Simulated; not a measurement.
**Band gap of WSO (2H monolayer (Janus)) from density functionals to GW**

Which level of theory is worth its cost for the gap of WSO (2H monolayer (Janus))?

Program: an electronic-structure code. Level of theory: density functionals, hybrids and G0W0, plane waves, PAW. Results are calculated unless marked as measured.

## Step 1: The structure

The cell holds 3 atoms: 1 W, 1 O and 1 S. Its edges and angles: a = 3.005 Å, b = 3.005 Å, c = 28.800 Å, α = 90.0°, β = 90.0°, γ = 120.0°. Vacuum lies along c.

The structure was relaxed with PBE. The runs that relaxed it are not among those shown. Spin-orbit coupling is left out unless a step names it. The Coulomb interaction is cut off across the vacuum.

## Step 2: PBE on the 9×9×1 mesh

The cheap functional maps the bands first; the places of the edges decide which points the dearer methods must see.

This step: DFT, PBE, plane waves, PAW; PAW set soft_1.

File input.yaml:

```yaml
crystal:
  lattice:
    - [3.0054232082, 0.0, 0.0]
    - [-1.5027116041, 2.6027728474, 0.0]
    - [0.0, 0.0, 28.8]
  atoms:
    - { symbol: W, position: [0.3333333333, 0.6666666667, 0.5081420806] }
    - { symbol: O, position: [0.6666666667, 0.3333333333, 0.5486219072] }
    - { symbol: S, position: [0.6666666667, 0.3333333333, 0.4513780928] }
  periodic: [true, true, false]
kpoints:
  mp_grid: { grid: [9, 9, 1] }
  band_path:
    path:
      - [0, 0, 0]
      - [0.5, 0, 0]
      - [0.3333333333333, 0.3333333333333, 0]
      - [0, 0, 0]
    npoints: 10
hamiltonian:
  xc: pbe
  pseudopotentials: { kind: paw, paw: { folder: soft_1 } }
scf:
  occupations: { method: fermi_dirac, width: 0.02 }
  n_extra_bands: 5
output:
  eigenvalues: true
  write_density: true
  write_potential: true
  elf: true
  volumetric_format: npy
```

The run is started by

```bash
$ dft run input.yaml --threads 4 --pin off --max-ram 17510MiB --backend cpu --events-out ev --progress --plain --runs-dir out
```

Numbers of over 12 decimals in the logs are rounded to 6 here.

Log:

```text
scf.n_extra_bands = 5 over 13 filled bands (N_el = 26.0): the run solves 18 bands
Engine: dft, x86_64-unknown-linux-gnu
Pseudopotentials: kind: paw
Pseudopotential: W, paw, valence charge 14, recommended cutoff 420 eV (normal), soft_1/W.paw
Pseudopotential: O, paw, valence charge 6, recommended cutoff 420 eV (normal), soft_1/O.paw
Pseudopotential: S, paw, valence charge 6, recommended cutoff 420 eV (normal), soft_1/S.paw
Functional definition: PBE
  parameter kappa = 0.804
  parameter beta = 0.066725
  exchange = pbe_x(kappa = kappa, mu = beta*pi^2/3)
  correlation = pbe_c(beta = beta)
Crystal: 3 atoms, lattice volume = 225.286 Å³
Basis set: ecut = 420 eV, 4249 PW (Γ)
Bands: 18, of which v1, the nominal top of the filled ones, is band 13 counted from 1 (12 counted from 0)
Symmetry: 6 space group operations
Space group: P3m1 (ITA 156), of the structure as read, at distance tolerance 6.1e-5 Å
k-points: 12 of 81 (time reversal used)
Non-local potential: W, projectors of the file, l = 0: 3, l = 1: 2, l = 2: 2, l = 3: 1
Non-local potential: O, projectors of the file, l = 0: 2, l = 1: 2, l = 2: 1
Non-local potential: S, projectors of the file, l = 0: 2, l = 1: 2, l = 2: 1
PAW form: soft (Blöchl's): semilocal exchange-correlation on the pseudo side does not see the compensation charge
PAW one-centre angular grid: W, 590 points (default); XC on 64 Gauss nodes
PAW one-centre angular grid: O, 110 points (default); XC on 64 Gauss nodes
PAW one-centre angular grid: S, 110 points (default); XC on 64 Gauss nodes
Initial density: superposition of atomic densities (neutral atoms: chi_scale 0, normalization atom)
Initial wavefunctions: pseudopotential atomic-orbital guess
Functional: x = pbe(κ = 0.804, μ = 0.219515), c = pbe(β = 0.066725)
SCF iter   1: F=—  HF=-11858.380157 eV  |F-HF|=—  |Δ(HF+E_count)|=         —  Δρ=5.15e-2  dr2=7.16e0  ethr=3.10e-3  ⟨swp⟩=17.0  Hψ=2418  notcnv=0
preconditioner: auto → none  [insulator: Δε(μ)=2.181 eV  Ē_g=11.727 eV  σ=0.020 eV  W_gap=1.00  n_scr=16 (ndim 8)  ℏωp=10.5 eV  f_vac=0.775  D(μ)=0.00/eV (n_scr^D=0)  ε∞_Penn≈1.8]
SCF iter   2: F=—  HF=-11860.441007 eV  |F-HF|=—  |Δ(HF+E_count)|=    2.06e0  Δρ=9.11e-2  dr2=4.75e1  ethr=3.10e-3  ⟨swp⟩=6.6  Hψ=923  notcnv=0  defer=12  recentre
preconditioner: auto → LDOS  [insulator: Δε(μ)=0.096 eV  Ē_g=9.827 eV  σ=0.020 eV  W_gap=0.75  n_scr=16 (ndim 8)  ℏωp=10.5 eV  f_vac=0.781  D(μ)=1.68/eV (n_scr^D=10)  ε∞_Penn≈2.1  β→1.0]
SCF iter   3: F=—  HF=-11857.215096 eV  |F-HF|=—  |Δ(HF+E_count)|=    3.23e0  Δρ=2.75e-2  dr2=2.22e0  ethr=3.10e-3  ⟨swp⟩=5.6  Hψ=828  notcnv=0
SCF iter   4: F=—  HF=-11857.090426 eV  |F-HF|=—  |Δ(HF+E_count)|=   1.25e-1  Δρ=1.29e-2  dr2=2.92e0  ethr=3.10e-3  ⟨swp⟩=4.7  Hψ=670  notcnv=0  defer=12
SCF iter   5: F=—  HF=-11856.784616 eV  |F-HF|=—  |Δ(HF+E_count)|=   3.06e-1  Δρ=4.82e-3  dr2=6.45e-2  ethr=3.10e-3  ⟨swp⟩=3.9  Hψ=465  notcnv=0  defer=12
SCF iter   6: F=—  HF=-11856.781038 eV  |F-HF|=—  |Δ(HF+E_count)|=   3.58e-3  Δρ=1.46e-3  dr2=2.14e-2  ethr=2.48e-4  ⟨swp⟩=3.9  Hψ=559  notcnv=0  defer=12
SCF iter   7: F=—  HF=-11856.778970 eV  |F-HF|=—  |Δ(HF+E_count)|=   2.07e-3  Δρ=5.49e-4  dr2=2.15e-3  ethr=8.24e-5  ⟨swp⟩=3.2  Hψ=326  notcnv=0  defer=12
SCF iter   8: F=—  HF=-11856.779040 eV  |F-HF|=—  |Δ(HF+E_count)|=   7.00e-5  Δρ=2.10e-4  dr2=3.01e-4  ethr=8.26e-6  ⟨swp⟩=3.6  Hψ=516  notcnv=0  defer=12
SCF iter   9: F=—  HF=-11856.779016 eV  |F-HF|=—  |Δ(HF+E_count)|=   2.37e-5  Δρ=7.70e-5  dr2=3.21e-5  ethr=1.16e-6  ⟨swp⟩=3.2  Hψ=331  notcnv=0  defer=12
SCF iter  10: F=—  HF=-11856.778998 eV  |F-HF|=—  |Δ(HF+E_count)|=   1.83e-5  Δρ=3.87e-5  dr2=7.07e-6  ethr=1.24e-7  ⟨swp⟩=3.7  Hψ=446  notcnv=0  defer=12
SCF iter  11: F=—  HF=-11856.778997 eV  |F-HF|=—  |Δ(HF+E_count)|=   7.16e-7  Δρ=2.21e-5  dr2=2.87e-6  ethr=2.72e-8  ⟨swp⟩=1.9  Hψ=299  notcnv=0  defer=12
SCF iter  12: F=-11856.778997 eV  HF=-11856.778997 eV  |F-HF|=8.64e-8  |Δ(HF+E_count)|=   2.72e-7  Δρ=2.69e-6  dr2=9.04e-8  ethr=3.85e-10  ⟨swp⟩=16.6  Hψ=1426  notcnv=0
SCF 1 converged in 12 iterations: F = -11856.778997 eV  dr2 = 9.04e-8
[...]
NSCF: frozen V_eff on 31 k-points
WARN: The output density's exchange-correlation potential varies sharply where the density is thin. Do not read a vacuum level from v_tot or v_xc, or from such a field of the output density. On a cell that repeats whose density bears no net charge and no dipole along the vacuum's axis use v_es (v_loc + v_h of the components); under efield.dipole_correction with no amplitude use v_es + v_field, which holds any externa [...]
SCF converged after 12 iterations
Free energy (F): -11856.778997 eV
Harris-Foulkes:  -11856.778997 eV  (|F-HF|=8.64e-8)
Internal energy: -11856.778997 eV  (E = F + TS)
E sigma→0 (E₀):  -11856.778997 eV
Fermi energy:    -4.842684 eV
--- Per-component energies (eV) ---
  E_band       = -655.996255
  E_kinetic    = 694.718636
  E_local      = -47820.802204  (includes V_loc(G=0)·N_el)
  E_nonlocal   = 61.333535
  E_hartree    = 23513.777112
  E_xc         = -427.848014
  E_vxc        = -404.998057  (∫ρ·V_xc dr)
  E_paw        = -9348.069444  (= ΣΔE_a)
  E_vpaw       = -213.811907  (= ΣTr[D̂ρ^β])
  E_aug_tail   = 0.000891  (compensation charges beyond the density's cutoff)
  E_ewald      = 21470.110490
  E_smearing   = -0.000000  (= −TS)
  E_closure    = -0.000000  (closes the sum)
  Σ components = -11856.778997   (vs F -11856.778997, Δ=0.00e0)
--- Band table (eV; the first three rows and the last of 12) ---
  k-point 0: bands = [... 9 lower, -9.1036, -7.8392, -7.8392, -5.6121, -3.2753, -3.2753, -2.7478, -2.7478, ... 1 higher]
  k-point 1: bands = [... 9 lower, -9.1452, -8.2158, -8.0175, -5.8561, -3.4423, -3.2785, -3.0219, -2.4845, ... 1 higher]
  k-point 2: bands = [... 9 lower, -9.9395, -8.4802, -8.2252, -6.6090, -3.6604, -3.3128, -2.8127, -1.8292, ... 1 higher]
  k-point 11: bands = [... 9 lower, -10.6445, -9.8204, -8.8193, -6.5600, -4.0594, -2.4802, -1.6243, -0.8737, ... 1 higher]
```

Wall time 2.7 s (4 threads of Intel Xeon 6975P-C (Granite Rapids), shared host); peak memory 0.5 GiB.

The column dr2 measures how far the density is from self-consistency, as an energy; F and HF (Harris–Foulkes) agree once it is small.

Numbers from this step:

```yaml
filled_bands: 13
gap: 1.553 eV
valence_top_at: Γ
conduction_bottom_at: K
least_direct_gap: 2.327 eV
cell_height: 28.80 Å
thickness_between_outer_atoms: 2.801 Å
ionisation_potential_top_face: 6.420 eV
electron_affinity_top_face: 4.867 eV
```

The gap is indirect, with the least direct gap 0.77 eV higher.

## Step 3: PBE+SOC on the 9×9×1 mesh

The many-body steps leave out spin-orbit coupling, so its effect is taken from a two-component run, with twice the bands.

This step: DFT, PBE with spin-orbit coupling, plane waves, PAW; PAW set soft_1.

input.yaml, the sections that differ from step 2:

```yaml
hamiltonian:
  xc: pbe
  pseudopotentials: { kind: paw_fr, paw: { folder: soft_1 } }
scf:
  occupations: { method: fixed }
  n_extra_bands: 10
magnetization:
  noncollinear: true
  spin_orbit: true
output:
  eigenvalues: true
# crystal, kpoints: as in step 2
```

Log:

```text
[...]
non-collinear run that drives no moment, with spin-orbit: no starting moment large enough to seed its density (crystal.atoms[].spin), no starting occupations that ask for one, no magnetisation constraint and no magnetic field, so the semilocal B_xc is pinned to zero
Crystal: 3 atoms, lattice volume = 225.286 Å³
Basis set: ecut = 420 eV, 4249 PW (Γ)
Bands: 36, of which v1, the nominal top of the filled ones, is band 26 counted from 1 (25 counted from 0)
Symmetry: 6 space group operations + 6 with time reversal
[...]
k-points: 12 of 81 (time reversal used)
Projection manifold: j_resolved (fully-relativistic pseudo-atomic orbitals)
[...]
Magnetization: |M| = 0.0000 μB,  M = (+0.0000, +0.0000, +0.0000) μB
Absolute magnetization: 0.0000 μB (∫|m|)
  site 0: m = (+0.0000, +0.0000, +0.0000) μB, |m| = 0.0000 μB  (R = 0.86 Å)
  site 1: m = (+0.0000, +0.0000, +0.0000) μB, |m| = 0.0000 μB  (R = 0.86 Å)
  site 2: m = (+0.0000, +0.0000, +0.0000) μB, |m| = 0.0000 μB  (R = 0.98 Å)
Free energy (F): -11881.398071 eV
[...]
Internal energy: -11881.398071 eV  (E = F + TS)
E sigma→0 (E₀):  -11881.398071 eV
Fermi energy:    -5.607890 eV
[...]
--- Band table (eV; the first three rows and the last of 12) ---
  k-point 0: bands = [... 22 lower, -7.8244, -7.8244, -5.6079, -5.6079, -3.3514, -3.3514, -3.2411, -3.2411, ... 6 higher]
  k-point 1: bands = [... 22 lower, -8.0357, -7.9672, -5.8535, -5.8473, -3.6073, -3.4999, -3.2424, -3.1380, ... 6 higher]
  k-point 2: bands = [... 22 lower, -8.2409, -8.1605, -6.6182, -6.5798, -3.8208, -3.6109, -3.3196, -3.2590, ... 6 higher]
  k-point 11: bands = [... 22 lower, -8.8516, -8.7915, -6.7519, -6.3537, -4.0879, -4.0806, -2.5341, -2.4506, ... 6 higher]
  ° read free of the cell's end (the report's vacuum.weakly_bound_levels)
[key lines of the parts left out:]
SCF converged after 11 iterations
```

Run time: 13 s. Hardware: 4 threads; peak memory 1 GiB.

Numbers from this step:

- filled bands: 26
- gap: 1.520 eV
- valence top at: Γ
- conduction bottom at: K
- least direct gap: 2.183 eV
- cell height: 28.80 Å
- thickness between outer atoms: 2.801 Å
- ionisation potential (top face): 6.413 eV
- electron affinity (top face): 4.893 eV

The gap stands −0.03 eV against PBE.

## Step 4: r2SCAN on the 9×9×1 mesh

The meta-GGA depends on the orbitals through the kinetic-energy density, which usually opens the gap somewhat.

This step: DFT, r2SCAN, plane waves, PAW; PAW set soft_1.

File input.yaml:

```yaml
crystal:
  lattice:
    - [3.0054232082, 0.0, 0.0]
    - [-1.5027116041, 2.6027728474, 0.0]
    - [0.0, 0.0, 28.8]
  atoms:
    - { symbol: W, position: [0.3333333333, 0.6666666667, 0.5081420806] }
    - { symbol: O, position: [0.6666666667, 0.3333333333, 0.5486219072] }
    - { symbol: S, position: [0.6666666667, 0.3333333333, 0.4513780928] }
  periodic: [true, true, false]
kpoints:
  mp_grid: { grid: [9, 9, 1] }
  band_path:
    path:
      - [0.0, 0.0, 0.0]
      - [0.5, 0.0, 0.0]
      - [0.3333333333, 0.3333333333, 0.0]
      - [0.05, 0.0, 0.0]
    npoints: 1
hamiltonian:
  xc: r2scan
  pseudopotentials: { kind: paw, paw: { folder: soft_1 } }
scf:
  occupations: { method: fixed }
  n_extra_bands: 5
output:
  eigenvalues: true
  write_density: true
  write_potential: true
  elf: true
  volumetric_format: npy
```

Log:

```text
[...]
Crystal: 3 atoms, lattice volume = 225.286 Å³
Basis set: ecut = 500 eV, 5817 PW (Γ), exchange–correlation on 96×96×864 points (64 copies of the dense FFT grid, shifted against one another)
Bands: 18, of which v1, the nominal top of the filled ones, is band 13 counted from 1 (12 counted from 0)
Symmetry: 6 space group operations
[...]
k-points: 12 of 81 (time reversal used)
[...]
--- Band table (eV; the first three rows and the last of 12) ---
  k-point 0: bands = [... 9 lower, -9.4853, -8.1722, -8.1722, -5.8412, -3.2989, -3.2989, -2.7704, -2.7704, ... 1 higher]
  k-point 1: bands = [... 9 lower, -9.5339, -8.5593, -8.3545, -6.0941, -3.4700, -3.3310, -2.9951, -2.4757, ... 1 higher]
  k-point 2: bands = [... 9 lower, -10.3444, -8.8481, -8.5740, -6.8629, -3.6926, -3.3832, -2.7658, -1.7927, ... 1 higher]
  k-point 11: bands = [... 9 lower, -11.0737, -10.2173, -9.2199, -6.8194, -4.1812, -2.4741, -1.6118, -0.7797, ... 1 higher]
[key lines of the parts left out:]
SCF converged after 11 iterations
Free energy (F): -11874.100455 eV
Fermi energy:    -5.841176 eV
```

Run time: 3.9 s. Hardware: 4 threads; peak memory 0.9 GiB.

This step gave:

```yaml
gap: 1.660 eV
valence_top_at: Γ
conduction_bottom_at: K
least_direct_gap: 2.538 eV
ionisation_potential_top_face: 6.699 eV
electron_affinity_top_face: 5.039 eV
```

The gap stands +0.11 eV against PBE.

## Step 5: HSE06 on the 6×6×1 mesh

The screened hybrid is the usual rung above semilocal functionals: a quarter of exact exchange, cut off beyond a few ångström.

This step: DFT, HSE06, plane waves, PAW; PAW set soft_1.

Edit input.yaml of step 4 so:

```diff
@@ -11,3 +11,3 @@
 kpoints:
-  mp_grid: { grid: [9, 9, 1] }
+  mp_grid: { grid: [6, 6, 1] }
   band_path:
@@ -20,3 +20,3 @@
 hamiltonian:
-  xc: r2scan
+  xc: hse06
   pseudopotentials: { kind: paw, paw: { folder: soft_1 } }
@@ -25,2 +25,3 @@
   n_extra_bands: 5
+  convergence: { dr2_threshold: 1.0e-10 }
 output:
```

Log:

```text
[...]
davidson cushion auto → on  (no smearing: the cushion is to keep the highest requested band from converging to the state above it; pin scf.eigensolver.cushion to override)
Crystal: 3 atoms, lattice volume = 225.286 Å³
Basis set: ecut = 420 eV, 4249 PW (Γ)
Bands: 18, of which v1, the nominal top of the filled ones, is band 13 counted from 1 (12 counted from 0)
Symmetry: 6 space group operations
[...]
k-points: 7 of 36 (time reversal used)
[...]
k-point 0: bands = [... 9 lower, -10.1304, -8.6100, -8.6100, -6.1466, -3.0255, -3.0255, -2.4412, -2.4412, ... 1 higher]
  k-point 1: bands = [... 9 lower, -10.4610, -9.3187, -8.9507, -6.8169, -3.3789, -3.1127, -2.6764, -1.7603, ... 1 higher]
  k-point 2: bands = [... 9 lower, -11.7934, -9.5950, -8.9725, -7.8925, -3.2996, -2.8920, -1.8995, -0.7444, ... 1 higher]
  k-point 6: bands = [... 9 lower, -11.9388, -10.9501, -9.8824, -7.1425, -4.0073, -2.1376, -1.2024, -0.3114, ... 1 higher]
  the weakly bound empty levels are not read free of the cell's end (exact_exchange)
[key lines of the parts left out:]
Free energy (F): -11857.797653 eV
Fermi energy:    -6.146556 eV
```

It took 26 s on 4 threads; peak memory 2.5 GiB; 92 s of CPU time.

Numbers from this step:

```
gap                             : 2.139 eV
valence top at                  : Γ
conduction bottom at            : K
least direct gap                : 3.117 eV
ionisation potential (top face) : 7.079 eV
electron affinity (top face)    : 4.940 eV
```

The gap stands +0.59 eV against PBE.

## Step 6: PBE0 on the 6×6×1 mesh

PBE0 keeps its quarter of exact exchange at all distances, which suits crystals with ε∞ near 4 best.

This step: DFT, PBE0, plane waves, PAW; PAW set soft_1.

Edit input.yaml of step 5 so:

```diff
@@ -20,3 +20,3 @@
 hamiltonian:
-  xc: hse06
+  xc: pbe0
   pseudopotentials: { kind: paw, paw: { folder: soft_1 } }
@@ -25,3 +25,2 @@
   n_extra_bands: 5
-  convergence: { dr2_threshold: 1.0e-10 }
 output:
```

Log:

```text
[...]
Crystal: 3 atoms, lattice volume = 225.286 Å³
Basis set: ecut = 420 eV, 4249 PW (Γ)
Bands: 18, of which v1, the nominal top of the filled ones, is band 13 counted from 1 (12 counted from 0)
Symmetry: 6 space group operations
[...]
k-points: 7 of 36 (time reversal used)
[...]
k-point 0: bands = [... 9 lower, -10.5399, -8.9877, -8.9877, -6.4957, -2.6691, -2.6691, -2.0754, -2.0754, ... 1 higher]
  k-point 1: bands = [... 9 lower, -10.8662, -9.7118, -9.3346, -7.1836, -3.0236, -2.7566, -2.3128, -1.3837, ... 1 higher]
  k-point 2: bands = [... 9 lower, -12.1989, -9.9950, -9.3610, -8.2839, -2.9326, -2.5315, -1.5264, -0.3594, ... 1 higher]
  k-point 6: bands = [... 9 lower, -12.3518, -11.3550, -10.2825, -7.5033, -3.6755, -1.7681, -0.8181, 0.0767, ... 1 higher]
  the weakly bound empty levels are not read free of the cell's end (exact_exchange)
[key lines of the parts left out:]
Free energy (F): -11855.600235 eV
Fermi energy:    -6.495679 eV
```

Wall time 26 s (4 threads); peak memory 2.6 GiB.

This step gave:

```yaml
gap: 2.820 eV
valence_top_at: Γ
conduction_bottom_at: K
least_direct_gap: 3.819 eV
ionisation_potential_top_face: 7.434 eV
electron_affinity_top_face: 4.614 eV
```

The gap stands +1.27 eV against PBE.

(Part 1 of 2 ends here.)

[Paths, hosts, dates, memory and timing lines, banners, echoed tables and standing remarks are left out of the program output.]

[Logs are printed without paths, hosts, clocks, repeated set-up lines and the standing remarks that a program may print on its own settings, such as how far it seeks lower states.]

[Runs of the session that timed out or met a known fault of the program may be left out.]

[Cells called generated may have been cut or substituted from an entry of the Crystallography Open Database or the Materials Project.]

[Hosts, paths, dates, database ids (printed as entryN), source tags and the programs' standing remarks are cut or masked in the printed files.]
